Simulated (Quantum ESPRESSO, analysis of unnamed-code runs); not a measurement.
# C (Fd-3m):NV, the line between charges 0/−1 (Quantum ESPRESSO)

How strongly does a change of charge (0/−1) at NV couple to the lattice of C (Fd-3m)? Model: a cell of 216 host atoms with 1 site emptied and 1 N put on a site of the host.

Calculated with Quantum ESPRESSO 7.5; Quantum ESPRESSO plane-wave DFT, PBE, GBRV 1.5 PBE potentials; two charge states of a defect supercell and the line between their minima.

## 1. Starting point

The cell holds 215 atoms: 214 C and 1 N. Cell: a = 10.713 Å, b = 10.713 Å, c = 10.713 Å, α = 90.0°, β = 90.0°, γ = 90.0°. It derives from C. Nearest the centre at fractional (0.417, 0.417, 0.417): C107 at 1.52 Å, C106 at 1.53 Å, N105 at 1.55 Å, C108 at 1.57 Å, C102 at 2.50 Å, C86 at 2.51 Å, C78 at 2.52 Å, C111 at 2.52 Å.

The host's cell was relaxed beforehand at this level; the supercell's shortest repeat is 10.7 Å, and it is sampled at the zone centre.

## 2. Relaxation at charge 0

Each charge is relaxed from slightly displaced atoms, without symmetry and at a held total moment; a net charge is offset by a uniform background.

Input file pw.in:

```
&CONTROL
  calculation = 'relax'
  prefix = 'pwscf'
  outdir = './tmp'
  pseudo_dir = './pseudo'
  tprnfor = .true.
  disk_io = 'low'
  nstep = 90
  forc_conv_thr = 0.00047
  etot_conv_thr = 0.0001
/
&SYSTEM
  ibrav = 0
  A = 10.71283826
  nat = 215
  ntyp = 2
  ecutwfc = 45
  ecutrho = 360
  nbnd = 439
  occupations = 'smearing'
  smearing = 'fd'
  degauss = 0.00073499
  nspin = 2
  starting_magnetization(1) = 0.125
  starting_magnetization(2) = 0.1
  tot_magnetization = 1
  nosym = .true.
/
&ELECTRONS
  conv_thr = 2d-07
  electron_maxstep = 100
  mixing_beta = 0.3
/
&IONS
  ion_dynamics = 'bfgs'
/
ATOMIC_SPECIES
C     12.0110 c_pbe_v1.2.uspp.F.UPF
N     14.0070 n_pbe_v1.2.uspp.F.UPF
CELL_PARAMETERS alat
   1.0000000001    0.0000000000    0.0000000000
   0.0000000000    1.0000000001    0.0000000000
   0.0000000000    0.0000000000    1.0000000001
ATOMIC_POSITIONS alat
C      0.0000017224    0.0004183003   -0.0003838449
C     -0.0012469970    0.1660300416    0.1652781739
[... 13 atom lines left out ...]
C      0.2478337048    0.2512032983    0.4168337849
[... 14 atom lines left out ...]
C      0.2499661944    0.4176025266    0.2495241184
[... 3 atom lines left out ...]
C      0.1668963716    0.3364764173    0.4988354303
C      0.1657930276    0.5002876044    0.3340236452
C      0.0830863315    0.4163783253    0.4176502477
[... 1 atom line left out ...]
C      0.2500494083    0.4151901888    0.5836971573
C      0.2487986987    0.5846944107    0.4169365474
[... 37 atom lines left out ...]
C      0.4155703541    0.2504985602    0.2504757226
[... 3 atom lines left out ...]
C      0.3334468248    0.1662596083    0.5016166161
[... 1 atom line left out ...]
C      0.4972433124    0.1621140379    0.3325910716
C      0.4185339028    0.0833993101    0.4150248809
C      0.4153495089    0.2515830724    0.5835540405
[... 1 atom line left out ...]
C      0.5844610536    0.2507736988    0.4169686941
[... 9 atom lines left out ...]
C      0.3355303784    0.5013502478    0.1679504274
C      0.5009365844    0.3334875622    0.1669683920
[... 1 atom line left out ...]
C      0.4187835140    0.4174447349    0.0832514781
C      0.4158554082    0.5824442154    0.2522440902
C      0.5840427915    0.4167612503    0.2495152800
[... 1 atom line left out ...]
N      0.3327837070    0.3330151508    0.3330238435
C      0.3334867862    0.4977694835    0.4996703978
C      0.4988036847    0.3345719197    0.4989210161
C      0.5008079746    0.5021345008    0.3328942393
C      0.4158243462    0.5836013748    0.5833304924
C      0.5819420825    0.4173120411    0.5861554371
C      0.5829719278    0.5830492683    0.4152035642
C      0.3337801176    0.3315873308    0.6651167539
[... 2 atom lines left out ...]
C      0.5027335207    0.4997245431    0.6658363464
C      0.4147718872    0.4167250645    0.7520710818
[... 5 atom lines left out ...]
C      0.5000781454    0.6643057817    0.1672098800
[... 5 atom lines left out ...]
C      0.3317209887    0.6668295861    0.3317218367
[... 1 atom line left out ...]
C      0.4993362397    0.6673870928    0.4998150778
[... 1 atom line left out ...]
C      0.4146449844    0.7511121910    0.4163989010
[... 43 atom lines left out ...]
C      0.6665211653    0.3336833923    0.3330771827
C      0.6656483729    0.4986726773    0.4996677688
[... 2 atom lines left out ...]
C      0.7491368148    0.4162545160    0.4137608916
[... 34 atom lines left out ...]
C      0.9157443710    0.9145349799    0.7514540685
K_POINTS gamma
```

Run with:

```console
> OMP_NUM_THREADS=1 mpirun -n 8 pw.x -in pw.in > pw.out
```

What it wrote:

```text
[shortened: banners, details of potentials and solvers, and blank lines are left out]
     gamma-point specific algorithms are used
     one sub-group per band group will be used
     scalapack distributed-memory algorithm (size of sub-group:  2*  2 procs)
     bravais-lattice index     =            0
     lattice parameter (alat)  =      20.2443  a.u.
     unit-cell volume          =    8296.7928 (a.u.)^3
     number of atoms/cell      =          215
     number of atomic types    =            2
     number of electrons       =       861.00 (up: 431.00, down: 430.00)
     number of Kohn-Sham states=          439
     kinetic-energy cutoff     =      45.0000  Ry
     charge density cutoff     =     360.0000  Ry
     scf convergence threshold =      2.0E-07
     mixing beta               =       0.3000
     number of iterations used =            8  plain     mixing
     energy convergence thresh.=      1.0E-04
     force convergence thresh. =      4.7E-04
     Exchange-correlation= SLA  PW   PBE  PBE
                           (   1   4   3   4   0   0   0)
     nstep                     =           90
     crystal axes: (cart. coord. in units of alat)
               a(1) = (   1.000000   0.000000   0.000000 )
               a(2) = (   0.000000   1.000000   0.000000 )
               a(3) = (   0.000000   0.000000   1.000000 )
     PseudoPot. # 1 for C  read from file:
     c_pbe_v1.2.uspp.F.UPF
     Pseudo is Ultrasoft + core correction, Zval =  4.0
     PseudoPot. # 2 for N  read from file:
     n_pbe_v1.2.uspp.F.UPF
     Pseudo is Ultrasoft + core correction, Zval =  5.0
     atomic species   valence    mass     pseudopotential
     C                 4.00    12.01100     C ( 1.00)
     N                 5.00    14.00700     N ( 1.00)
     Starting magnetic structure
     atomic species   magnetization
     C               0.125
     N               0.100
     No symmetry found
     site n.     atom                  positions (alat units)
         1        C      tau(   1) = (   0.0000017   0.0004183  -0.0003838  )
         2        C      tau(   2) = (  -0.0012470   0.1660300   0.1652782  )
         3        C      tau(   3) = (   0.1667509   0.0018766   0.1659775  )
         4        C      tau(   4) = (   0.1657979   0.1673525   0.0004997  )
[...]
number of k points=     1  Fermi-Dirac smearing, width (Ry)=  0.0007
                       cart. coord. in units 2pi/alat
        k(    1) = (   0.0000000   0.0000000   0.0000000), wk =   1.0000000
     Dense  grid:   478770 G-vectors     FFT dimensions: ( 125, 125, 125)
     Smooth grid:   169138 G-vectors     FFT dimensions: (  90,  90,  90)
     Generating pointlists ...
     new r_m :   0.0570 (alat units)  1.1534 (a.u.) for type    1
     new r_m :   0.0590 (alat units)  1.1950 (a.u.) for type    2
     starting charge     860.9913, renormalised to     861.0000
     Self-consistent Calculation
     iteration #  1     ecut=    45.00 Ry     beta= 0.30
     total energy              =   -2476.88150229 Ry
     estimated scf accuracy    <      12.82279519 Ry
     total magnetization       =     1.00 Bohr mag/cell
     absolute magnetization    =     2.35 Bohr mag/cell
     iteration #  2     ecut=    45.00 Ry     beta= 0.30
     total energy              =   -2475.65274715 Ry
     estimated scf accuracy    <       5.47779636 Ry
     total magnetization       =     1.00 Bohr mag/cell
[...]
c_bands:  1 eigenvalues not converged
     c_bands:  1 eigenvalues not converged
[...]
[... 80 further cycles ...]
[...]
iteration #  7     ecut=    45.00 Ry     beta= 0.30
     total energy              =   -2476.48482976 Ry
     estimated scf accuracy    <          2.9E-09 Ry
     total magnetization       =     1.00 Bohr mag/cell
     absolute magnetization    =     2.20 Bohr mag/cell
     iteration #  8     ecut=    45.00 Ry     beta= 0.30
     Magnetic moment per site  (integrated on atomic sphere of radius R)
     atom   1 (R=0.057)  charge=  1.8232  magn=  0.0001
     atom   2 (R=0.057)  charge=  1.8243  magn=  0.0001
     atom   3 (R=0.057)  charge=  1.8244  magn=  0.0001
     atom   4 (R=0.057)  charge=  1.8239  magn=  0.0000
[...]
End of self-consistent calculation
 ------ SPIN UP ------------
          k = 0.0000 0.0000 0.0000 ( 21190 PWs)   bands (ev):
    -8.2377  -7.4450  -7.2123  -7.2120  -7.2011  -7.1956  -7.1257  -6.5850
    -6.2126  -6.2124  -6.2093  -6.2085  -6.2068  -6.2059  -6.1971  -6.1819
    -6.1781  -6.1640  -6.0073  -5.4556  -5.2271  -5.2196  -5.2182  -5.2066
    -5.2042  -5.1971  -5.0677  -4.4520  -4.2232  -4.2196  -4.2055  -4.1985
[...]
------ SPIN DOWN ----------
          k = 0.0000 0.0000 0.0000 ( 21190 PWs)   bands (ev):
    -8.2336  -7.4400  -7.2113  -7.2105  -7.1975  -7.1901  -7.1161  -6.5804
    -6.2126  -6.2102  -6.2096  -6.2068  -6.2060  -6.1986  -6.1891  -6.1794
    -6.1648  -6.1636  -5.9904  -5.4512  -5.2214  -5.2175  -5.2127  -5.2024
    -5.1971  -5.1926  -5.0554  -4.4441  -4.2196  -4.2164  -4.1993  -4.1906
[...]
the spin up/dw Fermi energies are    14.7098   14.7098 ev
!    total energy              =   -2476.48482976 Ry
     estimated scf accuracy    <          1.4E-09 Ry
     smearing contrib. (-TS)   =       0.00000000 Ry
     internal energy E=F+TS    =   -2476.48482976 Ry
     The total energy is F=E-TS. E is the sum of the following terms:
     one-electron contribution =     839.84633468 Ry
     hartree contribution      =     217.34777121 Ry
     xc contribution           =    -793.33872222 Ry
     ewald contribution        =   -2740.34021343 Ry
     total magnetization       =     1.00 Bohr mag/cell
     absolute magnetization    =     2.20 Bohr mag/cell
     convergence has been achieved in   8 iterations
     Forces acting on atoms (cartesian axes, Ry/au):
     atom    1 type  1   force =    -0.00030599   -0.00031750   -0.00024744
     atom    2 type  1   force =     0.00017489   -0.00006596   -0.00020188
     atom    3 type  1   force =    -0.00010122    0.00011798   -0.00016658
     atom    4 type  1   force =    -0.00010934   -0.00014053    0.00000818
[...]
Total force =     0.004015     Total SCF correction =     0.000026
     Energy error            =      4.1E-05 Ry
     Gradient error          =      7.1E-04 Ry/Bohr
     number of scf cycles    =   9
     number of bfgs steps    =   8
     energy             old  =   -2476.4847883553 Ry
     energy             new  =   -2476.4848297633 Ry
     CASE: energy            _new < energy            _old
     new trust radius        =       0.0023484247 bohr
     new conv_thr            =       0.0000000020 Ry
ATOMIC_POSITIONS (alat)
C               -0.0004710887       -0.0002366944       -0.0002269563
C               -0.0009061042        0.1662342460        0.1662189036
C                0.1659871119       -0.0006370457        0.1662288892
C                0.1660674258        0.1663157004       -0.0006587829
[...]
Generating pointlists ...
     Self-consistent Calculation
     iteration #  1     ecut=    45.00 Ry     beta= 0.30
     total energy              =   -2476.48485020 Ry
     estimated scf accuracy    <       0.00000781 Ry
     total magnetization       =     1.00 Bohr mag/cell
     absolute magnetization    =     2.20 Bohr mag/cell
     iteration #  2     ecut=    45.00 Ry     beta= 0.30
     total energy              =   -2476.48484978 Ry
     estimated scf accuracy    <       0.00000264 Ry
     total magnetization       =     1.00 Bohr mag/cell
[...]
iteration #  6     ecut=    45.00 Ry     beta= 0.30
     total energy              =   -2476.48485021 Ry
     estimated scf accuracy    <          5.0E-09 Ry
     total magnetization       =     1.00 Bohr mag/cell
     absolute magnetization    =     2.20 Bohr mag/cell
     iteration #  7     ecut=    45.00 Ry     beta= 0.30
     Magnetic moment per site  (integrated on atomic sphere of radius R)
     atom   1 (R=0.057)  charge=  1.8232  magn=  0.0001
     atom   2 (R=0.057)  charge=  1.8242  magn=  0.0001
     atom   3 (R=0.057)  charge=  1.8243  magn=  0.0001
     atom   4 (R=0.057)  charge=  1.8238  magn=  0.0000
[...]
End of self-consistent calculation
 ------ SPIN UP ------------
          k = 0.0000 0.0000 0.0000 ( 21190 PWs)   bands (ev):
    -8.2377  -7.4457  -7.2118  -7.2115  -7.2011  -7.1955  -7.1263  -6.5858
    -6.2122  -6.2119  -6.2090  -6.2083  -6.2067  -6.2056  -6.1967  -6.1817
    -6.1783  -6.1642  -6.0080  -5.4559  -5.2271  -5.2194  -5.2180  -5.2066
    -5.2041  -5.1969  -5.0674  -4.4519  -4.2233  -4.2196  -4.2054  -4.1984
[...]
------ SPIN DOWN ----------
          k = 0.0000 0.0000 0.0000 ( 21190 PWs)   bands (ev):
    -8.2336  -7.4408  -7.2108  -7.2100  -7.1974  -7.1901  -7.1166  -6.5812
    -6.2122  -6.2097  -6.2094  -6.2063  -6.2054  -6.1984  -6.1889  -6.1792
    -6.1649  -6.1640  -5.9910  -5.4515  -5.2213  -5.2174  -5.2126  -5.2024
    -5.1969  -5.1925  -5.0551  -4.4440  -4.2197  -4.2164  -4.1991  -4.1906
[...]
the spin up/dw Fermi energies are    14.7099   14.7099 ev
!    total energy              =   -2476.48485022 Ry
     estimated scf accuracy    <          1.4E-09 Ry
     smearing contrib. (-TS)   =       0.00000000 Ry
     internal energy E=F+TS    =   -2476.48485022 Ry
     The total energy is F=E-TS. E is the sum of the following terms:
     one-electron contribution =     839.87937760 Ry
     hartree contribution      =     217.33194466 Ry
     xc contribution           =    -793.33743655 Ry
     ewald contribution        =   -2740.35873592 Ry
     total magnetization       =     1.00 Bohr mag/cell
     absolute magnetization    =     2.20 Bohr mag/cell
     convergence has been achieved in   7 iterations
     Forces acting on atoms (cartesian axes, Ry/au):
     atom    1 type  1   force =    -0.00003539   -0.00000991   -0.00008746
     atom    2 type  1   force =     0.00021220   -0.00003496   -0.00005787
     atom    3 type  1   force =    -0.00007722    0.00001118   -0.00005901
     atom    4 type  1   force =     0.00001402   -0.00002211    0.00010675
[...]
Total force =     0.002875     Total SCF correction =     0.000034
     Energy error            =      2.0E-05 Ry
     Gradient error          =      3.3E-04 Ry/Bohr
     bfgs converged in  10 scf cycles and   9 bfgs steps
     (criteria: energy <  1.0E-04 Ry, force <  4.7E-04 Ry/Bohr)
     End of BFGS Geometry Optimization
     Final energy             =   -2476.4848502223 Ry
Begin final coordinates
ATOMIC_POSITIONS (alat)
C               -0.0004710887       -0.0002366944       -0.0002269563
C               -0.0009061042        0.1662342460        0.1662189036
C                0.1659871119       -0.0006370457        0.1662288892
C                0.1660674258        0.1663157004       -0.0006587829
[...]
End final coordinates
   JOB DONE.
```

Run time: 31 min. Hardware: 8 MPI ranks of Arm Neoverse V1, shared host; peak memory 6.7 GiB; 4.1 h of CPU time.

Relaxation path:

```
step  energy less that of the first step (eV)
   0                                   0.0000
   1                                  -3.1466
   2                                  -3.6492
   3                                  -3.7655
   4                                  -3.7939
   5                                  -3.8023
   6                                  -3.8055
   7                                  -3.8069
   8                                  -3.8075
   9                                  -3.8078
```

The atoms that moved most (Å):

```csv
atom,dx,dy,dz,length
C106,-0.062,0.122,0.064,0.151
C107,0.108,-0.070,0.071,0.147
N105,-0.077,-0.077,-0.069,0.128
C108,0.054,0.042,-0.012,0.069
C84,0.010,0.059,0.014,0.061
C31,-0.006,-0.054,0.007,0.055
C79,-0.043,0.027,-0.013,0.052
C16,0.015,-0.018,-0.045,0.051
```

Levels next to the filling edge at the end (bands from 1, the run's own zero):

```
spin  band  energy (eV)  filled by count
  up   427       12.859              yes
  up   428       12.995              yes
  up   429       13.045              yes
  up   430       13.616              yes
  up   431       14.274              yes
  up   432       15.080               no
  up   433       17.345               no
  up   434       17.355               no
  up   435       17.363               no
  up   436       17.409               no
down   426       11.844              yes
down   427       12.903              yes
down   428       13.051              yes
down   429       13.064              yes
down   430       13.697              yes
down   431       15.155               no
down   432       15.760               no
down   433       17.348               no
down   434       17.358               no
down   435       17.370               no
```

From the first step to the last the energy fell by 3.808 eV, and the largest move was 0.15 Å (C106).

(Part 1 of 2 ends here.)

[Logs are printed without paths, hosts, clocks, repeated set-up lines and the standing remarks that a program may print on its own settings, such as how far it seeks lower states.]

[Hosts, paths, dates, database ids (printed as entryN), source tags and the programs' standing remarks are cut or masked in the printed files.]
